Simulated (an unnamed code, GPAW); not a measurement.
**Work function of Rb/Pd(100) at several levels**

Aim: the work function of both faces of Rb/Pd(100), and its spread over functionals and bases.

Calculated with GPAW 26.7.0 and the unnamed code; unnamed-code plane waves; slab in vacuum with a dipole correction, relaxation; PAW set soft_1, in the first sound run; inputs show where later runs differ.

**1. Starting point**

The cell holds 17 atoms: 16 Pd and 1 Rb. Cell: a = 5.501 Å, b = 5.501 Å, c = 25.064 Å, α = 90.0°, β = 90.0°, γ = 90.0°. Vacuum lies along c.

**2. Relaxing the atoms**

Forces are removed first; all later runs use this geometry. The lowest 12 atoms are held at bulk positions and keep their forces.

The input, input.yaml:

```yaml
crystal:
  lattice:
    - [5.5012907576, 0.0, 0.0]
    - [0.0, 5.5012907576, 0.0]
    - [0.0, 0.0, 25.0639480098]
  atoms:
    - { symbol: Pd, position: [0.25, 0.25, 0.3191835539] }
    - { symbol: Pd, position: [0.0, 0.0, 0.3967850554] }
    - { symbol: Pd, position: [0.25, 0.25, 0.474386557] }
    - { symbol: Pd, position: [0.0, 0.0, 0.5519880585] }
    - { symbol: Pd, position: [0.25, 0.75, 0.3191835539] }
    - { symbol: Pd, position: [0.0, 0.5, 0.3967850554] }
    - { symbol: Pd, position: [0.25, 0.75, 0.474386557] }
    - { symbol: Pd, position: [0.0, 0.5, 0.5519880585] }
    - { symbol: Pd, position: [0.75, 0.25, 0.3191835539] }
    - { symbol: Pd, position: [0.5, 0.0, 0.3967850554] }
    - { symbol: Pd, position: [0.75, 0.25, 0.474386557] }
    - { symbol: Pd, position: [0.5, 0.0, 0.5519880585] }
    - { symbol: Pd, position: [0.75, 0.75, 0.3191835539] }
    - { symbol: Pd, position: [0.5, 0.5, 0.3967850554] }
    - { symbol: Pd, position: [0.75, 0.75, 0.474386557] }
    - { symbol: Pd, position: [0.5, 0.5, 0.5519880585] }
    - { symbol: Rb, position: [0.25, 0.25, 0.6808164461] }
kpoints:
  mp_grid: { grid: [6, 6, 1] }
hamiltonian:
  xc: pbe
  pseudopotentials: { kind: paw, paw: { folder: soft_1 } }
scf:
  occupations: { method: fermi_dirac, width: 0.1 }
efield:
  axis: 3
  dipole_correction: true
  ramp_width: 0.05
relax:
  f_tol: 0.02
  max_steps: 60
  constraints: [{ sites: [0, 1, 2, 4, 5, 6, 8, 9, 10, 12, 13, 14] }]
output:
  write_potential: true
  write_density: true
  volumetric_format: npy
```

The run is started by

```sh
> dft run input.yaml --threads 4 --pin off --max-ram 8192MiB --backend cpu --events-out ev --progress --plain --runs-dir out
```

Numbers of over 12 decimals in the logs are rounded to 6 here.

The program printed:

```text
Engine: dft, aarch64-unknown-linux-gnu
Pseudopotentials: kind: paw
Pseudopotential: Pd, paw, valence charge 18, recommended cutoff 420 eV (normal), soft_1/Pd.paw
Pseudopotential: Rb, paw, valence charge 9, recommended cutoff 420 eV (normal), soft_1/Rb.paw
Functional definition: PBE
  parameter kappa = 0.804
  parameter beta = 0.066725
  exchange = pbe_x(kappa = kappa, mu = beta*pi^2/3)
  correlation = pbe_c(beta = beta)
Crystal: 17 atoms, lattice volume = 758.540 Å³
Basis set: ecut = 420 eV, 14775 PW (Γ), exchange–correlation on 80×80×360 points (8 copies of the dense FFT grid, shifted against one another)
Bands: 179, of which v1, the nominal top of the filled ones, is band 149 counted from 1 (148 counted from 0)
Symmetry: 8 space group operations
Space group: P4mm (ITA 99), of the structure as read, at distance tolerance 9.1e-5 Å
k-points: 10 of 36
Non-local potential: Pd, projectors of the file, l = 0: 2, l = 1: 2, l = 2: 2, l = 3: 1
Non-local potential: Rb, projectors of the file, l = 0: 3, l = 1: 2, l = 2: 2
PAW form: soft (Blöchl's): semilocal exchange-correlation on the pseudo side does not see the compensation charge
PAW one-centre angular grid: Pd, 590 points (default); XC on 64 Gauss nodes
PAW one-centre angular grid: Rb, 110 points (default); XC on 64 Gauss nodes
Initial density: superposition of atomic densities (neutral atoms: chi_scale 0, normalization atom)
Initial wavefunctions: pseudopotential atomic-orbital guess
Functional: x = pbe(κ = 0.804, μ = 0.219515), c = pbe(β = 0.066725)
SCF iter   1: F=—  HF=-114845.196548 eV  |F-HF|=—  |Δ(HF+E_count)|=         —  Δρ=9.07e-2  dr2=8.33e1  ethr=3.10e-3  p=0.000 e·Å  D=3.86e-9 V/Å  ΔV_dip=-0.00 eV  dr2_dipole=3.47e-3  V_vac-E_F(+/−)=2.63/2.63 eV  ⟨swp⟩=6.6  Hψ=7125  notcnv=0  defer=39
efield: sawtooth ramp at fractional position 0.9750 (placed from the atoms, in the widest stretch of the axis that holds none; the zero of the levels goes with the place), width 0.0500; the density the first Hamiltonian is built on has a dipole p = 0.000 e·Å; the dipole correction subtracts the counter field D = 3.86e-9 V/Å, which shifts the + side's vacuum level by -0.00 eV against the − side's; the planar-averaged density in the ramp window peaks in size at 2.3e-7 e/Å³
preconditioner: auto → LDOS  [metal: Δε(μ)=0.008 eV  Ē_g=5.861 eV  σ=0.100 eV  W_gap=0.02  n_scr=150 (ndim 8)  ℏωp=17.4 eV  f_vac=0.600  D(μ)=28.64/eV (n_scr^D=248)  β→1.0]
SCF iter   2: F=—  HF=-114853.855644 eV  |F-HF|=—  |Δ(HF+E_count)|=    8.66e0  Δρ=1.14e-1  dr2=8.83e1  ethr=3.10e-3  p=0.520 e·Å  D=1.24e-1 V/Å  ΔV_dip=-3.11 eV  dr2_dipole=2.49e-1  V_vac-E_F(+/−)=1.69/4.80 eV  ⟨swp⟩=3.9  Hψ=4844  notcnv=0  defer=97
SCF iter   3: F=—  HF=-114830.167510 eV  |F-HF|=—  |Δ(HF+E_count)|=    2.37e1  Δρ=2.01e-2  dr2=3.08e0  ethr=3.10e-3  p=0.510 e·Å  D=1.22e-1 V/Å  ΔV_dip=-3.05 eV  dr2_dipole=2.90e-2  V_vac-E_F(+/−)=2.00/5.05 eV  ⟨swp⟩=3.0  Hψ=4280  notcnv=0  defer=143
SCF iter   4: F=—  HF=-114829.830254 eV  |F-HF|=—  |Δ(HF+E_count)|=   3.37e-1  Δρ=3.97e-3  dr2=1.27e0  ethr=1.04e-3  p=0.492 e·Å  D=1.17e-1 V/Å  ΔV_dip=-2.94 eV  dr2_dipole=6.45e-6  V_vac-E_F(+/−)=1.93/4.87 eV  ⟨swp⟩=2.4  Hψ=3050  notcnv=0  defer=121
SCF iter   5: F=—  HF=-114829.757748 eV  |F-HF|=—  |Δ(HF+E_count)|=   7.25e-2  Δρ=2.69e-3  dr2=1.66e-1  ethr=4.28e-4  p=0.539 e·Å  D=1.29e-1 V/Å  ΔV_dip=-3.22 eV  dr2_dipole=5.70e-5  V_vac-E_F(+/−)=1.90/5.12 eV  ⟨swp⟩=2.1  Hψ=2141  notcnv=0  defer=121
SCF iter   6: F=—  HF=-114829.750476 eV  |F-HF|=—  |Δ(HF+E_count)|=   7.27e-3  Δρ=5.98e-4  dr2=4.00e-3  ethr=5.58e-5  p=0.545 e·Å  D=1.30e-1 V/Å  ΔV_dip=-3.26 eV  dr2_dipole=4.22e-6  V_vac-E_F(+/−)=1.87/5.13 eV  ⟨swp⟩=2.0  Hψ=2495  notcnv=0  defer=121
SCF iter   7: F=—  HF=-114829.750817 eV  |F-HF|=—  |Δ(HF+E_count)|=   3.41e-4  Δρ=2.96e-4  dr2=1.18e-3  ethr=1.35e-6  p=0.542 e·Å  D=1.29e-1 V/Å  ΔV_dip=-3.24 eV  dr2_dipole=9.65e-5  V_vac-E_F(+/−)=1.87/5.11 eV  ⟨swp⟩=2.9  Hψ=2967  notcnv=0  defer=121
SCF iter   8: F=—  HF=-114829.750878 eV  |F-HF|=—  |Δ(HF+E_count)|=   6.08e-5  Δρ=1.03e-4  dr2=1.46e-4  ethr=3.99e-7  p=0.541 e·Å  D=1.29e-1 V/Å  ΔV_dip=-3.24 eV  dr2_dipole=1.37e-6  V_vac-E_F(+/−)=1.87/5.10 eV  ⟨swp⟩=2.1  Hψ=2516  notcnv=0  defer=121
SCF iter   9: F=—  HF=-114829.750908 eV  |F-HF|=—  |Δ(HF+E_count)|=   3.03e-5  Δρ=2.97e-5  dr2=1.75e-5  ethr=4.90e-8  p=0.540 e·Å  D=1.29e-1 V/Å  ΔV_dip=-3.23 eV  dr2_dipole=3.32e-6  V_vac-E_F(+/−)=1.86/5.09 eV  ⟨swp⟩=2.5  Hψ=2591  notcnv=0  defer=121
SCF iter  10: F=-114829.750906 eV  HF=-114829.750908 eV  |F-HF|=1.55e-6  |Δ(HF+E_count)|=   1.24e-7  Δρ=1.05e-5  dr2=3.01e-6  ethr=3.37e-9  p=0.540 e·Å  D=1.29e-1 V/Å  ΔV_dip=-3.23 eV  dr2_dipole=3.02e-7  V_vac-E_F(+/−)=1.86/5.09 eV  ⟨swp⟩=12.0  Hψ=15357  notcnv=0
WARN: efield: at this solve's end the planar-averaged density reaches 1.73e-5 e/Å³ inside the ramp window [0.9351, 0.0649] (bound 1e-5 e/Å³); the window's nearer edge stands 6.37 Å from this solve's nearest atom along the axis. Its work functions, free energy, forces, stress, dipole, levels and responses can be off, and this figure does not tell by how much. A short vacuum, a low `basis.ecutwfc` or `basis.ecutrho_ratio` and negative occupations (`scf.occupations.method`) can put density there. See the manual's quickstart, § The vacuum guard
SCF 1 converged in 10 iterations: F = -114829.750906 eV  dr2 = 3.01e-6
  greatest PAW one-centre occupation: 0.999 electrons in one spin orbital (limit 2), on the Pd atom at site 0 (counted from 0), in its partial waves of l = 0
relax step   1: F+E_penalty+E_count = -114829.75090639 eV  Δ(F+E_penalty+E_count) = +0.000e0 eV  max|allowed force component| = 6.732e-1 eV/Å  Δτ_max = 0.0000 Å  (10 SCF iters, dr2 threshold 1.00e-5 eV, accepted)
Initial density: handed on by an earlier stage of this run
Initial wavefunctions: those handed on with the density
iter 1 solved again at ethr=1.40e-4 eV; its pass at ethr=3.10e-3 eV (dr2=4.15e-1 eV) is discarded
SCF iter   1: F=—  HF=-114829.866919 eV  |F-HF|=—  |Δ(HF+E_count)|=         —  Δρ=3.62e-3  dr2=4.94e-1  ethr=1.40e-4  p=0.540 e·Å  D=1.29e-1 V/Å  ΔV_dip=-3.23 eV  dr2_dipole=1.04e-1  V_vac-E_F(+/−)=1.88/5.11 eV  ⟨swp⟩=1.0  Hψ=5740  notcnv=0  defer=113
[...]
relax step   5: F+E_penalty+E_count = -114830.01455258 eV  Δ(F+E_penalty+E_count) = -5.750e-3 eV  max|allowed force component| = 5.030e-2 eV/Å  Δτ_max = 0.0525 Å  (7 SCF iters, dr2 threshold 1.27e-6 eV, accepted)
SCF iter   1: F=—  HF=-114830.015448 eV  |F-HF|=—  |Δ(HF+E_count)|=         —  Δρ=3.64e-4  dr2=7.67e-3  ethr=6.08e-6  p=0.598 e·Å  D=1.43e-1 V/Å  ΔV_dip=-3.58 eV  dr2_dipole=2.17e-3  V_vac-E_F(+/−)=1.52/5.09 eV  ⟨swp⟩=3.3  Hψ=3502  notcnv=0  defer=102
efield: sawtooth ramp at fractional position 0.9750 (handed on by an earlier solve), width 0.0500; the density the first Hamiltonian is built on has a dipole p = 0.598 e·Å; the dipole correction subtracts the counter field D = 1.43e-1 V/Å, which shifts the + side's vacuum level by -3.58 eV against the − side's; the planar-averaged density in the ramp window peaks in size at 4.1e-6 e/Å³
preconditioner: auto → LDOS  [metal: Δε(μ)=0.009 eV  Ē_g=6.064 eV  σ=0.100 eV  W_gap=0.02  n_scr=150 (ndim 8)  ℏωp=17.4 eV  f_vac=0.595  D(μ)=32.00/eV (n_scr^D=298)  β→1.0]
SCF iter   2: F=—  HF=-114830.015370 eV  |F-HF|=—  |Δ(HF+E_count)|=   7.83e-5  Δρ=1.27e-4  dr2=9.04e-4  ethr=2.58e-6  p=0.599 e·Å  D=1.43e-1 V/Å  ΔV_dip=-3.58 eV  dr2_dipole=2.31e-4  V_vac-E_F(+/−)=1.51/5.09 eV  ⟨swp⟩=1.8  Hψ=2267  notcnv=0  defer=102
SCF iter   3: F=—  HF=-114830.015402 eV  |F-HF|=—  |Δ(HF+E_count)|=   3.22e-5  Δρ=1.19e-4  dr2=2.31e-4  ethr=3.05e-7  p=0.599 e·Å  D=1.43e-1 V/Å  ΔV_dip=-3.58 eV  dr2_dipole=1.20e-6  V_vac-E_F(+/−)=1.51/5.09 eV  ⟨swp⟩=2.1  Hψ=2559  notcnv=0  defer=102
SCF iter   4: F=—  HF=-114830.015356 eV  |F-HF|=—  |Δ(HF+E_count)|=   4.59e-5  Δρ=3.18e-5  dr2=2.08e-5  ethr=7.78e-8  p=0.599 e·Å  D=1.43e-1 V/Å  ΔV_dip=-3.58 eV  dr2_dipole=3.30e-7  V_vac-E_F(+/−)=1.51/5.09 eV  ⟨swp⟩=2.1  Hψ=2725  notcnv=0  defer=102
SCF iter   5: F=—  HF=-114830.015109 eV  |F-HF|=—  |Δ(HF+E_count)|=   2.47e-4  Δρ=1.47e-5  dr2=6.09e-6  ethr=6.99e-9  p=0.599 e·Å  D=1.43e-1 V/Å  ΔV_dip=-3.58 eV  dr2_dipole=3.65e-12  V_vac-E_F(+/−)=1.51/5.09 eV  ⟨swp⟩=2.6  Hψ=2685  notcnv=0  defer=102
SCF iter   6: F=—  HF=-114830.015109 eV  |F-HF|=—  |Δ(HF+E_count)|=   2.85e-7  Δρ=8.81e-6  dr2=1.84e-6  ethr=2.05e-9  p=0.599 e·Å  D=1.43e-1 V/Å  ΔV_dip=-3.58 eV  dr2_dipole=4.11e-8  V_vac-E_F(+/−)=1.51/5.09 eV  ⟨swp⟩=1.5  Hψ=1780  notcnv=0  defer=102
SCF iter   7: F=—  HF=-114830.015109 eV  |F-HF|=—  |Δ(HF+E_count)|=   2.72e-8  Δρ=3.24e-6  dr2=2.53e-7  ethr=6.19e-10  p=0.599 e·Å  D=1.43e-1 V/Å  ΔV_dip=-3.58 eV  dr2_dipole=9.15e-9  V_vac-E_F(+/−)=1.51/5.09 eV  ⟨swp⟩=1.5  Hψ=1852  notcnv=0  defer=102
SCF iter   8: F=-114830.015109 eV  HF=-114830.015109 eV  |F-HF|=7.33e-9  |Δ(HF+E_count)|=   4.15e-8  Δρ=8.26e-7  dr2=1.29e-8  ethr=3.37e-11  p=0.599 e·Å  D=1.43e-1 V/Å  ΔV_dip=-3.58 eV  dr2_dipole=2.98e-10  V_vac-E_F(+/−)=1.51/5.09 eV  ⟨swp⟩=10.5  Hψ=12491  notcnv=0
SCF 6 converged in 8 iterations: F = -114830.015109 eV  dr2 = 1.29e-8
relax step   6: F+E_penalty+E_count = -114830.01510941 eV  Δ(F+E_penalty+E_count) = -5.568e-4 eV  max|allowed force component| = 9.822e-3 eV/Å  Δτ_max = 0.0257 Å  (8 SCF iters, accepted)
NSCF: frozen V_eff on 10 k-points
the band table was solved once a step of the walk had ended and its energy, with any forces and stress, was formed, with the checks that follow a solve (7981 applications of the Hamiltonian). They found nothing against the state; the energy, forces and stress were not computed again (output.eigenvalues in the input reference)
WARN: The output density's exchange-correlation potential varies sharply where the density is thin. Do not read a vacuum level from v_tot or v_xc, or from such a field of the output density. On a cell that repeats whose density bears no net charge and no dipole along the vacuum's axis use v_es (v_loc + v_h of the components); under efield.dipole_correction with no amplitude use v_es + v_field, which holds any externa [...]
SCF converged after 8 iterations
Free energy (F): -114830.015109 eV
Harris-Foulkes:  -114830.015109 eV  (|F-HF|=7.33e-9)
Internal energy: -114829.008013 eV  (E = F + TS)
E sigma→0 (E₀):  -114829.511561 eV
Entropy (-TS):   -1.007096 eV (-59.241 meV/atom)
Fermi energy:    4.349109 eV
Dipole field:    D = 0.142911 V/Å  (p = 0.599078 e·Å, saw-weighted, corrected)
Work function:   Φ+ = 1.5087 eV   Φ− = 5.0907 eV
Levels:          The Fermi level and band energies are counted from a zero that moves with the ramp; work functions are not
--- Per-component energies (eV) ---
  E_band       = -6652.889862
  E_kinetic    = 7358.530052
  E_local      = -530681.300006  (includes V_loc(G=0)·N_el)
  E_nonlocal   = 6124.068369
  E_hartree    = 260140.704303
  E_xc         = -2331.896128
  E_vxc        = -2920.010423  (∫ρ·V_xc dr)
  E_paw        = -63601.911762  (= ΣΔE_a)
  E_vpaw       = -6876.487193  (= ΣTr[D̂ρ^β])
  E_aug_tail   = 0.003810  (compensation charges beyond the density's cutoff)
  E_efield     = 0.042808  (sawtooth field / dipole correction)
  E_vefield    = 60.876313  (∫n·V_field dr)
  E_ewald      = 208162.750540
  E_smearing   = -1.007096  (= −TS)
  E_closure    = 0.000000  (closes the sum)
  Σ components = -114830.015109   (vs F -114830.015109, Δ=0.00e0)
--- Forces (eV/Å), atoms counted from 1 ---
  atom   1  Pd     0.00000000     0.00000000    -0.18773490
  atom   2  Pd     0.00036237     0.00036237    -0.12860808
  atom   3  Pd    -0.00000000     0.00000000     0.40794236
  atom   4  Pd    -0.00278694    -0.00278694    -0.00488152
  atom   5  Pd    -0.00000000     0.00000000    -0.19094589
  atom   6  Pd     0.00036237    -0.00036237    -0.12860808
  atom   7  Pd     0.00000000     0.00000000     0.33317562
  atom   8  Pd    -0.00278694     0.00278694    -0.00488152
  atom   9  Pd    -0.00000000     0.00000000    -0.19094589
  atom  10  Pd    -0.00036237     0.00036237    -0.12860808
  atom  11  Pd     0.00000000     0.00000000     0.33317562
  atom  12  Pd     0.00278694    -0.00278694    -0.00488152
  atom  13  Pd     0.00000000     0.00000000    -0.19503052
  atom  14  Pd    -0.00036237    -0.00036237    -0.12860808
  atom  15  Pd     0.00000000     0.00000000     0.21438110
  atom  16  Pd     0.00278694     0.00278694    -0.00488152
  atom  17  Rb     0.00000000     0.00000000     0.00982239
  max |Σ_I F_I| component: 1.18e-4 eV/Å
--- Band table (eV; the first three rows and the last of 10) ---
  k-point 0: bands = [... 145 lower, 4.4109, 4.4412, 4.4412, 4.6487, 4.6741, 4.9902, 5.0038, 5.2937, ... 26 higher]
  k-point 1: bands = [... 145 lower, 4.2734, 4.4397, 4.4595, 4.4800, 4.7364, 4.7676, 4.7699, 4.7701, ... 26 higher]
  k-point 2: bands = [... 145 lower, 4.2280, 4.2320, 4.2605, 4.3031, 4.3067, 4.4471, 4.4774, 4.4840, ... 26 higher]
  k-point 9: bands = [... 145 lower, 3.7633, 3.7703, 3.7940, 4.3362, 4.3362, 4.3383, 4.3461, 4.9256, ... 26 higher]
--- Relaxed structure (6 steps of the walk, 6 accepted, 0 SCFs on fresh bases) ---
  F+E_penalty+E_count = -114830.01510941 eV   max|allowed force component| = 9.822e-3 eV/Å
  atoms:
    - { symbol: Pd, position: [0.25, 0.25, 0.319184] }
    - { symbol: Pd, position: [0.0, 0.0, 0.396785] }
    - { symbol: Pd, position: [0.25, 0.25, 0.474387] }
    - { symbol: Pd, position: [-0.00124485, -0.00124485, 0.553977] }
    - { symbol: Pd, position: [0.25, 0.75, 0.319184] }
    - { symbol: Pd, position: [0.0, 0.5, 0.396785] }
    - { symbol: Pd, position: [0.25, 0.75, 0.474387] }
    - { symbol: Pd, position: [-0.00124485, 0.501245, 0.553977] }
    - { symbol: Pd, position: [0.75, 0.25, 0.319184] }
    - { symbol: Pd, position: [0.5, 0.0, 0.396785] }
    - { symbol: Pd, position: [0.75, 0.25, 0.474387] }
    - { symbol: Pd, position: [0.501245, -0.00124485, 0.553977] }
    - { symbol: Pd, position: [0.75, 0.75, 0.319184] }
    - { symbol: Pd, position: [0.5, 0.5, 0.396785] }
    - { symbol: Pd, position: [0.75, 0.75, 0.474387] }
    - { symbol: Pd, position: [0.501245, 0.501245, 0.553977] }
    - { symbol: Rb, position: [0.25, 0.25, 0.659620] }
```

Elapsed: 4 min, on 4 threads of Arm Neoverse V1, shared host; peak memory 3 GiB; 16 min of CPU time.

Step by step:

```
step  energy less that of the first step (eV)  largest force component (eV/Å)
   1                                   0.0000                          0.6732
   2                                  -0.0959                          0.6193
   3                                  -0.2017                          0.4278
   4                                  -0.2579                          0.1234
   5                                  -0.2636                          0.0503
   6                                  -0.2642                          0.0098
```

Forces are held to the 8 operations that the run works with; a distortion that breaks them can't arise in this run.

The atoms that moved most (Å):

| atom | dx | dy | dz | length |
| --- | --- | --- | --- | --- |
| Rb17 | 0.000 | 0.000 | -0.531 | 0.531 |
| Pd16 | 0.007 | 0.007 | 0.050 | 0.051 |
| Pd12 | 0.007 | -0.007 | 0.050 | 0.051 |
| Pd8 | -0.007 | 0.007 | 0.050 | 0.051 |
| Pd4 | -0.007 | -0.007 | 0.050 | 0.051 |

Numbers from this step:

```yaml
free_energy: -114830.0151 eV
smearing_term_ts: 1.007 eV
symmetry_operations: 8
upper_work_function: 1.509 eV
lower_work_function: 5.091 eV
dipole_along_the_normal: 0.5991 e·Å
dipole_field: 0.1429 V/Å
vacuum_level_above: 5.858 eV
vacuum_level_below: 9.440 eV
```

The electrostatic potential energy of an electron (with the applied field's), less the Fermi level, planar mean oscillates, so the rows of the table below give means over windows of 1 Å about each position, cut where the curve ends. Its maxima inside the range that stand out by 2 % of the span (Å: eV): 2.2: 5.09, 8.9: -1.38, 10.9: -1.60, 12.9: -0.866, 15.3: 2.87. Its minima: 7.9: -15.7, 9.9: -15.8, 11.8: -15.9, 13.9: -15.7, 16.6: -5.51.

Table of electrostatic potential energy of an electron (with the applied field's), less the Fermi level, planar mean by z; means over each step:

z (Å), electrostatic potential energy of an electron (with the applied field's), less the Fermi level, planar mean (eV) and a bar from the least value:
```
        0        4.0 ############################
        1        5.1 ##############################
        2        5.1 ##############################
        3        5.1 ##############################
        4        5.1 ##############################
        5        5.1 ##############################
        6        4.8 ##############################
        7        0.3 ######################
        8      -13.0 
        9       -4.6 ##############
       10      -13.2 
       11       -4.9 ##############
       12      -12.9 
       13       -4.2 ###############
       14      -12.7 #
       15        0.9 #######################
       16       -1.1 ####################
       17       -2.6 #################
       18        1.0 #######################
       19        1.4 ########################
       20        1.5 ########################
       21        1.5 ########################
       22        1.5 ########################
       23        1.5 ########################
       24        1.5 ########################
```

The valence density, planar mean oscillates, so the rows of the table below give means over windows of 1.95 Å about each position, cut where the curve ends. Its maxima inside the range that stand out by 2 % of the span (Å: e/Å³): 7.9: 2.26, 9.9: 2.29, 11.8: 2.29, 13.9: 2.28, 16.6: 0.188. Its minima: 8.9: 0.374, 10.9: 0.371, 12.9: 0.344, 15.5: 0.0646.

Table of valence density, planar mean by z; means over each step:

z (Å), valence density, planar mean (e/Å³) and a bar:
```
     2.92       0.00 
     4.87       0.00 
     6.82       0.39 #########
     8.77       1.22 ##############################
    10.72       1.23 ##############################
    12.67       1.18 #############################
    14.62       0.88 ######################
    16.57       0.14 ###
    18.52       0.01 
    20.47       0.00
```

The relaxation lowered the energy of the cell by 0.264 eV.

[end of part 1 of 3]

[Logs are printed without paths, hosts, clocks, repeated set-up lines and the standing remarks that a program may print on its own settings, such as how far it seeks lower states.]

[Hosts, paths, dates, database ids (printed as entryN), source tags and the programs' standing remarks are cut or masked in the printed files.]
